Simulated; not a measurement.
**Band gap of SnH5CN2Cl3 (CH(NH2)2SnCl3) from density functionals to GW**

Aim: the gap of SnH5CN2Cl3 (CH(NH2)2SnCl3) at several levels of theory on one structure, with the time that each takes.

Program: an electronic-structure code. Level of theory: density functionals, hybrids and G0W0, plane waves, PAW. Results are calculated unless marked as measured.

The structure was built from a prototype and need not be the compound's stable phase.

## 1. The structure

The cell holds 12 atoms: 1 C, 5 H, 2 N, 1 Sn and 3 Cl. Its edges and angles: a = 5.776 Å, b = 5.910 Å, c = 5.774 Å, α = 91.2°, β = 79.2°, γ = 88.9°. It derives from C1Cl3H5N2Sn1.

The structure was relaxed with PBE-D3(BJ). The runs that relaxed it are not among those shown.

The logs state that the PAW files were generated under PBE.

## 2. PBE on the 4×4×4 mesh

Levels along a band path and on the mesh show where this functional puts the band edges.

This step: DFT, PBE, plane waves, PAW; PAW set soft_1.

Input file input.yaml:

```yaml
crystal:
  lattice:
    - [5.7495448321, 0.0614553157, 0.5447128158]
    - [0.0614553157, 5.9088202652, -0.0666377089]
    - [0.5447128158, -0.0666377089, 5.7481586069]
  atoms:
    - { symbol: C, position: [-0.0189059328, 0.9436820466, 0.0178882993] }
    - { symbol: H, position: [-0.0737775816, 0.7742508549, 0.0712310994] }
    - { symbol: "N", position: [0.8814618376, 0.0396557453, 0.8574399153] }
    - { symbol: "N", position: [0.1418197887, 0.0378510038, 0.1189453882] }
    - { symbol: H, position: [0.7615626863, 0.9546566502, -0.2185394962] }
    - { symbol: H, position: [0.2164826987, 0.9514571223, 0.2385203937] }
    - { symbol: H, position: [0.9296576348, 0.1951346974, 0.7904406074] }
    - { symbol: H, position: [0.2101028628, 0.1931330491, 1.0718434576] }
    - { symbol: Sn, position: [0.4856819093, 0.4914066488, 0.5142706067] }
    - { symbol: Cl, position: [0.4386582902, 0.5018149019, -0.0293362885] }
    - { symbol: Cl, position: [0.496771532, -0.070419092, 0.5038700487] }
    - { symbol: Cl, position: [0.0293323699, 0.5028959437, 0.5604372443] }
kpoints:
  mp_grid: { grid: [4, 4, 4] }
  band_path:
    path:
      - [[0.0, 0.0, 0.0], [0.5, 0.0, 0.0], [0.5, 0.5, 0.0], [0.0, 0.0, 0.0], [0.5, 0.5, 0.5], [0.5, 0.0, 0.0]]
      - [[0.5, 0.5, 0.0], [0.5, 0.5, 0.5]]
    npoints: 10
hamiltonian:
  xc: pbe
  pseudopotentials: { kind: paw, paw: { folder: soft_1 } }
scf:
  occupations: { method: fermi_dirac, width: 0.02 }
  n_extra_bands: 8
output:
  eigenvalues: true
  forces: true
  stress: true
  write_density: true
  write_potential: true
  elf: true
  volumetric_format: npy
```

Launch:

```bash
$ dft run input.yaml --threads 2 --pin off --max-ram 92160MiB --backend cuda --events-out ev --progress --plain --runs-dir out --devices 1 --max-vram 13GiB
```

Numbers of over 12 decimals in the logs are rounded to 6 here.

What it wrote:

```text
scf.n_extra_bands = 8 over 27 filled bands (N_el = 54.0): the run solves 35 bands
GPUs: using 1 of 1 available (devices: 1).
Engine: dft, x86_64-unknown-linux-gnu
Pseudopotentials: kind: paw
Pseudopotential: C, paw, valence charge 4, recommended cutoff 420 eV (normal), soft_1/C.paw
Pseudopotential: H, paw, valence charge 1, recommended cutoff 420 eV (normal), soft_1/H.paw
Pseudopotential: N, paw, valence charge 5, recommended cutoff 420 eV (normal), soft_1/N.paw
Pseudopotential: Sn, paw, valence charge 14, recommended cutoff 420 eV (normal), soft_1/Sn.paw
Pseudopotential: Cl, paw, valence charge 7, recommended cutoff 420 eV (normal), soft_1/Cl.paw
Functional definition: PBE
  parameter kappa = 0.804
  parameter beta = 0.066725
  exchange = pbe_x(kappa = kappa, mu = beta*pi^2/3)
  correlation = pbe_c(beta = beta)
device memory: the entry about to start is reckoned to put 2.4 GiB on a device that reports 65.1 GiB free (of which the cap on the GPU budget leaves the run 13.0 GiB)
GPU FFT provider: cuFFT
GPU libraries: cuBLAS 13.8.2, cuFFT 12.4.0, cuSOLVER 12.3.4
Crystal: 12 atoms, lattice volume = 193.477 Å³
Basis set: ecut = 420 eV, 3783 PW (Γ), exchange–correlation on 80×80×80 points (8 copies of the dense FFT grid, shifted against one another)
Bands: 35, of which v1, the nominal top of the filled ones, is band 27 counted from 1 (26 counted from 0)
Symmetry: 1 space group operations
Space group: P1 (ITA 1), of the structure as read, at distance tolerance 5.8e-5 Å
k-points: 36 of 64 (time reversal used)
Non-local potential: C, projectors of the file, l = 0: 2, l = 1: 2, l = 2: 1
Non-local potential: H, projectors of the file, l = 0: 2, l = 1: 1
Non-local potential: N, projectors of the file, l = 0: 2, l = 1: 2, l = 2: 1
Non-local potential: Sn, projectors of the file, l = 0: 2, l = 1: 2, l = 2: 2, l = 3: 1
Non-local potential: Cl, projectors of the file, l = 0: 2, l = 1: 2, l = 2: 1
PAW form: soft (Blöchl's): semilocal exchange-correlation on the pseudo side does not see the compensation charge
PAW one-centre angular grid: C, 110 points (default); XC on 64 Gauss nodes
PAW one-centre angular grid: H, 110 points (default); XC on 64 Gauss nodes
PAW one-centre angular grid: N, 110 points (default); XC on 64 Gauss nodes
PAW one-centre angular grid: Sn, 590 points (default); XC on 64 Gauss nodes
PAW one-centre angular grid: Cl, 110 points (default); XC on 64 Gauss nodes
Initial density: superposition of atomic densities (chi_scale 0.1, normalization cell), built separately for each of the 2 bonded fragments (scf.initial_density.interfragment_charge_transfer: auto; true builds it for the cell as a whole; a typed value also counts as a typed key of the start: scf.initial_density.chi_scale says what that changes, if anything)
Initial wavefunctions: pseudopotential atomic-orbital guess
GPU buffer pool allocated for 64000 grid points (all kernels)
GPU transforms: local potential and band sums: pruned to the plane-wave sphere, on 40×40×40
Functional: x = pbe(κ = 0.804, μ = 0.219515), c = pbe(β = 0.066725)
SCF iter   1: F=—  HF=-10370.795600 eV  |F-HF|=—  |Δ(HF+E_count)|=         —  Δρ=7.29e-2  dr2=9.20e0  ethr=3.10e-3  ⟨swp⟩=8.6  Hψ=6509  notcnv=0
preconditioner: auto → Resta (q_TF=auto, 2.206 Å⁻¹)  ε∞=3.2  [insulator: Δε(μ)=2.390 eV  Ē_g=11.438 eV  σ=0.020 eV  W_gap=1.00  n_scr=28 (ndim 8)  ℏωp=16.9 eV  f_vac=0.032  D(μ)=0.00/eV (n_scr^D=0)  ε∞_Penn≈3.2]
SCF iter   2: F=—  HF=-10368.224309 eV  |F-HF|=—  |Δ(HF+E_count)|=    2.57e0  Δρ=3.25e-2  dr2=1.49e0  ethr=3.10e-3  ⟨swp⟩=3.1  Hψ=2861  notcnv=0  defer=120
SCF iter   3: F=—  HF=-10367.871576 eV  |F-HF|=—  |Δ(HF+E_count)|=   3.53e-1  Δρ=1.16e-2  dr2=2.37e-1  ethr=2.76e-3  ⟨swp⟩=2.9  Hψ=2359  notcnv=0  defer=120
SCF iter   4: F=—  HF=-10367.840827 eV  |F-HF|=—  |Δ(HF+E_count)|=   3.07e-2  Δρ=2.79e-3  dr2=1.78e-2  ethr=4.38e-4  ⟨swp⟩=2.1  Hψ=2106  notcnv=0  defer=120
SCF iter   5: F=—  HF=-10367.847415 eV  |F-HF|=—  |Δ(HF+E_count)|=   6.59e-3  Δρ=9.15e-4  dr2=2.25e-3  ethr=3.30e-5  ⟨swp⟩=2.7  Hψ=1961  notcnv=0  defer=120
SCF iter   6: F=—  HF=-10367.849756 eV  |F-HF|=—  |Δ(HF+E_count)|=   2.34e-3  Δρ=2.28e-4  dr2=1.37e-4  ethr=4.16e-6  ⟨swp⟩=2.0  Hψ=2448  notcnv=0  defer=120
SCF iter   7: F=—  HF=-10367.849814 eV  |F-HF|=—  |Δ(HF+E_count)|=   5.77e-5  Δρ=6.59e-5  dr2=9.97e-6  ethr=2.53e-7  ⟨swp⟩=2.8  Hψ=2204  notcnv=0  defer=120
SCF iter   8: F=—  HF=-10367.849828 eV  |F-HF|=—  |Δ(HF+E_count)|=   1.46e-5  Δρ=1.34e-5  dr2=5.05e-7  ethr=1.85e-8  ⟨swp⟩=2.0  Hψ=1741  notcnv=0  defer=120
SCF iter   9: F=-10367.849829 eV  HF=-10367.849829 eV  |F-HF|=2.99e-8  |Δ(HF+E_count)|=   8.71e-7  Δρ=5.07e-6  dr2=5.19e-8  ethr=1.85e-10  ⟨swp⟩=21.1  Hψ=12930  notcnv=0
SCF 1 converged in 9 iterations: F = -10367.849829 eV  dr2 = 5.19e-8
[...]
device memory: the entry about to start is reckoned to put 1.7 GiB on a device that reports 65.0 GiB free (of which the cap on the GPU budget leaves the run 13.0 GiB)
NSCF: frozen V_eff on 62 k-points
SCF converged after 9 iterations
Free energy (F): -10367.849829 eV
Harris-Foulkes:  -10367.849829 eV  (|F-HF|=2.99e-8)
Internal energy: -10367.849829 eV  (E = F + TS)
E sigma→0 (E₀):  -10367.849829 eV
Fermi energy:    3.422109 eV
--- Per-component energies (eV) ---
  E_band       = -409.744328
  E_kinetic    = 1038.449789
  E_local      = -3380.332434  (includes V_loc(G=0)·N_el)
  E_nonlocal   = 335.937536
  E_hartree    = 1335.049518
  E_xc         = -655.060509
  E_vxc        = -690.221205  (∫ρ·V_xc dr)
  E_paw        = -6706.121886  (= ΣΔE_a)
  E_vpaw       = -383.672837  (= ΣTr[D̂ρ^β])
  E_aug_tail   = -0.002633  (compensation charges beyond the density's cutoff)
  E_ewald      = -2335.769210
  E_smearing   = -0.000000  (= −TS)
  E_closure    = -0.000000  (closes the sum)
  Σ components = -10367.849829   (vs F -10367.849829, Δ=0.00e0)
--- Forces (eV/Å), atoms counted from 1 ---
  atom   1  C      0.00139930     0.00315579     0.00415332
  atom   2  H      0.00446112     0.01402558    -0.00349141
  atom   3  N     -0.01064523     0.00194846    -0.00107013
  atom   4  N     -0.01043565     0.00000254     0.00004939
  atom   5  H      0.00943327    -0.00012613     0.01015923
  atom   6  H     -0.00378920     0.00103772    -0.00495590
  atom   7  H      0.00097552    -0.00498126     0.00456911
  atom   8  H     -0.00200178    -0.00417274     0.00202394
  atom   9  Sn     0.01824503     0.00122295    -0.01959337
  atom  10  Cl     0.01688283    -0.00797558     0.02968030
  atom  11  Cl     0.00393576     0.00404175    -0.00536047
  atom  12  Cl    -0.02841170    -0.00820909    -0.01616738
  max |Σ_I F_I| component: 4.93e-5 eV/Å
--- Stress (GPa, compression-positive) ---
        0.849592      -0.017278      -0.083442
       -0.017279       0.919816       0.018579
       -0.083441       0.018581       0.853757
  P = ⅓ Tr σ = 0.8744 GPa (8.744 kbar)
--- Band table (eV; the first three rows and the last of 36) ---
  k-point 0: bands = [... 23 lower, 0.0997, 0.1720, 0.2095, 0.6221, 5.6210, 6.7099, 7.4040, 7.7683, ... 4 higher]
  k-point 1: bands = [... 23 lower, 0.0698, 0.1876, 0.2942, 0.7522, 5.6132, 6.3285, 7.1634, 7.4682, ... 4 higher]
  k-point 2: bands = [... 23 lower, 0.0936, 0.2116, 0.3781, 1.0846, 5.3501, 5.6007, 7.1383, 7.5067, ... 4 higher]
  k-point 35: bands = [... 23 lower, 0.3018, 0.4067, 0.4948, 2.2381, 4.6062, 4.8349, 5.1765, 5.5979, ... 4 higher]
```

Wall time 10 s (1 × NVIDIA H100 80GB HBM3 (shared by 6 runs) with 2 threads of AMD EPYC 7R13 (Zen 3), shared host); peak memory 1 GiB.

This step gave:

| Item | Value |
| --- | --- |
| pressure | 0.8744 GPa |
| filled bands | 27 |
| gap | 2.368 eV |
| valence top at | R |
| conduction bottom at | R |
| least direct gap | 2.368 eV |

Over mesh and path the gap is 2.368 eV, direct, at k = (0.500, 0.500, 0.500).

## 3. PBE+SOC on the 4×4×4 mesh

This run has two-component orbitals with spin-orbit coupling.

This step: DFT, PBE with spin-orbit coupling, plane waves, PAW; PAW set soft_1.

input.yaml, as its differences from that of step 2:

```diff
@@ -21,12 +21,13 @@
   band_path:
-    path:
-      - [[0.0, 0.0, 0.0], [0.5, 0.0, 0.0], [0.5, 0.5, 0.0], [0.0, 0.0, 0.0], [0.5, 0.5, 0.5], [0.5, 0.0, 0.0]]
-      - [[0.5, 0.5, 0.0], [0.5, 0.5, 0.5]]
-    npoints: 10
+    path: [[0.0, 0.0, 0.0], [0.5, 0.0, 0.0], [0.5, 0.5, 0.0], [0.5, 0.5, 0.5]]
+    npoints: 1
 hamiltonian:
   xc: pbe
-  pseudopotentials: { kind: paw, paw: { folder: soft_1 } }
+  pseudopotentials: { kind: paw_fr, paw: { folder: soft_1 } }
 scf:
-  occupations: { method: fermi_dirac, width: 0.02 }
-  n_extra_bands: 8
+  occupations: { method: fixed }
+  n_extra_bands: 16
+magnetization:
+  noncollinear: true
+  spin_orbit: true
 output:
@@ -35,5 +36 @@
   stress: true
-  write_density: true
-  write_potential: true
-  elf: true
-  volumetric_format: npy
```

What it wrote:

```text
[...]
GPUs: using 1 of 1 available (devices: 1).
[...]
non-collinear run that drives no moment, with spin-orbit: no starting moment large enough to seed its density (crystal.atoms[].spin), no starting occupations that ask for one, no magnetisation constraint and no magnetic field, so the semilocal B_xc is pinned to zero
[...]
GPU FFT provider: cuFFT
GPU libraries: cuBLAS 13.8.2, cuFFT 12.4.0, cuSOLVER 12.3.4
Crystal: 12 atoms, lattice volume = 193.477 Å³
Basis set: ecut = 420 eV, 3783 PW (Γ), exchange–correlation on 80×80×80 points (8 copies of the dense FFT grid, shifted against one another)
Bands: 70, of which v1, the nominal top of the filled ones, is band 54 counted from 1 (53 counted from 0)
Symmetry: 1 space group operations + 1 with time reversal
[...]
k-points: 36 of 64 (time reversal used)
[...]
atom   8  H     -0.00205641    -0.00430050     0.00219320
  atom   9  Sn     0.01029139     0.00948788    -0.01164230
  atom  10  Cl     0.01708490    -0.00776150     0.02137512
  atom  11  Cl     0.00365759    -0.00450228    -0.00510412
  atom  12  Cl    -0.02013827    -0.00799852    -0.01636730
  max |Σ_I F_I| component: 6.29e-5 eV/Å
--- Stress (GPa, compression-positive) ---
        0.838015      -0.017255      -0.080919
       -0.017255       0.908367       0.018920
       -0.080918       0.018922       0.842029
  P = ⅓ Tr σ = 0.8628 GPa (8.628 kbar)
--- Band table (eV; the first three rows and the last of 36) ---
  k-point 0: bands = [... 50 lower, 0.2188, 0.2188, 0.6257, 0.6257, 5.6193, 5.6193, 6.7042, 6.7042, ... 12 higher]
  k-point 1: bands = [... 50 lower, 0.2934, 0.2974, 0.7257, 0.7839, 5.6105, 5.6120, 6.2203, 6.3567, ... 12 higher]
  k-point 2: bands = [... 50 lower, 0.3782, 0.3782, 1.0878, 1.0878, 5.3177, 5.3177, 5.5988, 5.5988, ... 12 higher]
  k-point 35: bands = [... 50 lower, 0.4978, 0.4978, 2.2336, 2.2336, 4.4904, 4.4904, 4.8882, 4.8882, ... 12 higher]
[key lines of the parts left out:]
SCF converged after 9 iterations
Magnetization: |M| = 0.0000 μB,  M = (+0.0000, +0.0000, +0.0000) μB
Free energy (F): -10370.005024 eV
Fermi energy:    2.233610 eV
```

Wall time 11 s (1 × NVIDIA H100 80GB HBM3 (shared by 6 runs) with 2 threads); peak memory 1 GiB; 16 s of CPU time.

This step gave:

```yaml
pressure: 0.8628 GPa
gap: 2.257 eV
valence_top_at: R
conduction_bottom_at: R
least_direct_gap: 2.257 eV
```

Over mesh and listed points the gap is 2.257 eV, direct, at k = (0.500, 0.500, 0.500). PBE+SOC against PBE: 2.257 − 2.368 = −0.111 eV, with the same mesh, set of files (read in its fully relativistic form for the spin-orbit run) and cutoff, and both edges at the same k points. The spin-orbit run sees mesh and listed points alone, so its gap is an upper bound: the coupling can move an edge off these points, the more so as this crystal has no centre of inversion, and the change over the zone, its sign included where it is small, is not known.

## 4. HSE06 on the 4×4×4 mesh

HSE06 mixes in a quarter of exact exchange at short range.

This step: DFT, HSE06, plane waves, PAW; PAW set soft_1.

input.yaml, as its differences from that of step 3:

```diff
@@ -24,13 +24,12 @@
 hamiltonian:
-  xc: pbe
-  pseudopotentials: { kind: paw_fr, paw: { folder: soft_1 } }
+  xc: hse06
+  pseudopotentials: { kind: paw, paw: { folder: soft_1 } }
 scf:
   occupations: { method: fixed }
-  n_extra_bands: 16
-magnetization:
-  noncollinear: true
-  spin_orbit: true
+  n_extra_bands: 8
 output:
   eigenvalues: true
-  forces: true
-  stress: true
+  write_density: true
+  write_potential: true
+  elf: true
+  volumetric_format: npy
```

What it wrote:

```text
[...]
GPUs: using 1 of 1 available (devices: 1).
[...]
davidson cushion auto → on  (no smearing: the cushion is to keep the highest requested band from converging to the state above it; pin scf.eigensolver.cushion to override)
[...]
GPU FFT provider: cuFFT
GPU libraries: cuBLAS 13.8.2, cuFFT 12.4.0, cuSOLVER 12.3.4
Crystal: 12 atoms, lattice volume = 193.477 Å³
Basis set: ecut = 420 eV, 3783 PW (Γ)
[...]
Fermi energy:    1.797602 eV
[...]
--- Band table (eV; the first three rows and the last of 36) ---
  k-point 0: bands = [... 23 lower, -0.8866, -0.8109, -0.7781, -0.2356, 6.2461, 7.1093, 7.8715, 8.2991, ... 4 higher]
  k-point 1: bands = [... 23 lower, -0.9125, -0.7921, -0.6803, -0.0154, 6.2378, 6.7066, 7.5977, 7.9551, ... 4 higher]
  k-point 2: bands = [... 23 lower, -0.8869, -0.7689, -0.5860, 0.4524, 5.6708, 6.2238, 7.5740, 8.0023, ... 4 higher]
  k-point 35: bands = [... 23 lower, -0.6697, -0.5733, -0.4669, 1.7976, 4.8848, 5.1197, 5.5241, 6.2160, ... 4 higher]
[key lines of the parts left out:]
Free energy (F): -10373.834483 eV
```

Run time: 50 s. Hardware: 1 × NVIDIA H100 80GB HBM3 (shared by 6 runs) with 2 threads; peak memory 1.8 GiB; 69 s of CPU time.

This step gave:

- gap: 3.087 eV
- valence top at: R
- conduction bottom at: R
- least direct gap: 3.087 eV
- exact-exchange fraction: 0.25

Over mesh and listed points the gap is 3.087 eV, direct, at k = (0.500, 0.500, 0.500). HSE06 against PBE: 3.087 − 2.368 = +0.719 eV, with the same mesh, files and cutoff, and both edges at the same k points.

## 5. HSE06+SOC on the 2×2×2 mesh

This step: DFT, HSE06 with spin-orbit coupling, plane waves, PAW; PAW set soft_1.

input.yaml, as its differences from that of step 4:

```diff
@@ -19,3 +19,3 @@
 kpoints:
-  mp_grid: { grid: [4, 4, 4] }
+  mp_grid: { grid: [2, 2, 2] }
   band_path:
@@ -25,11 +25,10 @@
   xc: hse06
-  pseudopotentials: { kind: paw, paw: { folder: soft_1 } }
+  pseudopotentials: { kind: paw_fr, paw: { folder: soft_1 } }
 scf:
   occupations: { method: fixed }
-  n_extra_bands: 8
+  n_extra_bands: 16
+magnetization:
+  noncollinear: true
+  spin_orbit: true
 output:
   eigenvalues: true
-  write_density: true
-  write_potential: true
-  elf: true
-  volumetric_format: npy
```

What it wrote:

```text
[...]
exact exchange: scf.exx.singularity resolves to wigner_seitz, which cuts the screened interaction at the faces of the exchange supercell's Wigner-Seitz cell, so that each pair interacts once, at the shortest of its separations (the periodic images that this leaves out come, for a point-like exchange hole, to about 0.001 eV on a filled level). The cut falls within the interaction's reach, and what an exchange supercel [...]
[...]
--- Band table (eV; the first three rows and the last of 8) ---
  k-point 0: bands = [... 50 lower, -0.7399, -0.7399, -0.2063, -0.2063, 6.2506, 6.2506, 7.1068, 7.1068, ... 12 higher]
  k-point 1: bands = [... 50 lower, -0.5688, -0.5688, 0.4450, 0.4450, 5.6612, 5.6612, 6.2290, 6.2290, ... 12 higher]
  k-point 2: bands = [... 50 lower, -0.3155, -0.3155, 0.5574, 0.5574, 5.6319, 5.6319, 6.4134, 6.4134, ... 12 higher]
  k-point 7: bands = [... 50 lower, -0.4428, -0.4428, 1.7481, 1.7481, 4.7936, 4.7936, 5.1965, 5.1965, ... 12 higher]
[key lines of the parts left out:]
Magnetization: |M| = 0.0000 μB,  M = (+0.0000, +0.0000, +0.0000) μB
Free energy (F): -10371.395508 eV
Fermi energy:    1.748129 eV
```

It took 32 s on 1 × NVIDIA H100 80GB HBM3 (shared by 6 runs) with 2 threads; peak memory 1.6 GiB; 40 s of CPU time.

Numbers from this step:

```yaml
gap: 3.045 eV
valence_top_at: R
conduction_bottom_at: R
least_direct_gap: 3.045 eV
exact_exchange_fraction: 0.25
```

Over mesh and listed points the gap is 3.045 eV, direct, at k = (0.500, 0.500, 0.500). HSE06+SOC against HSE06: 3.045 − 3.087 = −0.042 eV. The runs also differ in mesh (4×4×4 and 2×2×2), so how much of this comes from spin-orbit coupling alone is not known. The spin-orbit run sees mesh and listed points alone, so its gap is an upper bound: the coupling can move an edge off these points, the more so as this crystal has no centre of inversion, and the change over the zone, its sign included where it is small, is not known.

(Continued in part 2 of 2.)

[Paths, hosts, dates, memory and timing lines, banners, echoed tables and standing remarks are left out of the program output.]

[Logs are printed without paths, hosts, clocks, repeated set-up lines and the standing remarks that a program may print on its own settings, such as how far it seeks lower states.]

[Runs of the session that timed out or met a known fault of the program may be left out.]

[Cells called generated may have been cut or substituted from an entry of the Crystallography Open Database or the Materials Project.]

[Hosts, paths, dates, database ids (printed as entryN), source tags and the programs' standing remarks are cut or masked in the printed files.]

[Where an RPA ε∞ is given, it is that of the G0W0 mesh and is not shown converged in it. Names of k-points follow the symmetry that the program found, which can be lower than the space group named. Band edges on a path are those of the sampled points; other points can move an edge, and change direct to indirect where valleys lie close.]

[Hybrid gaps are those of their k-mesh and are not shown converged in it.]
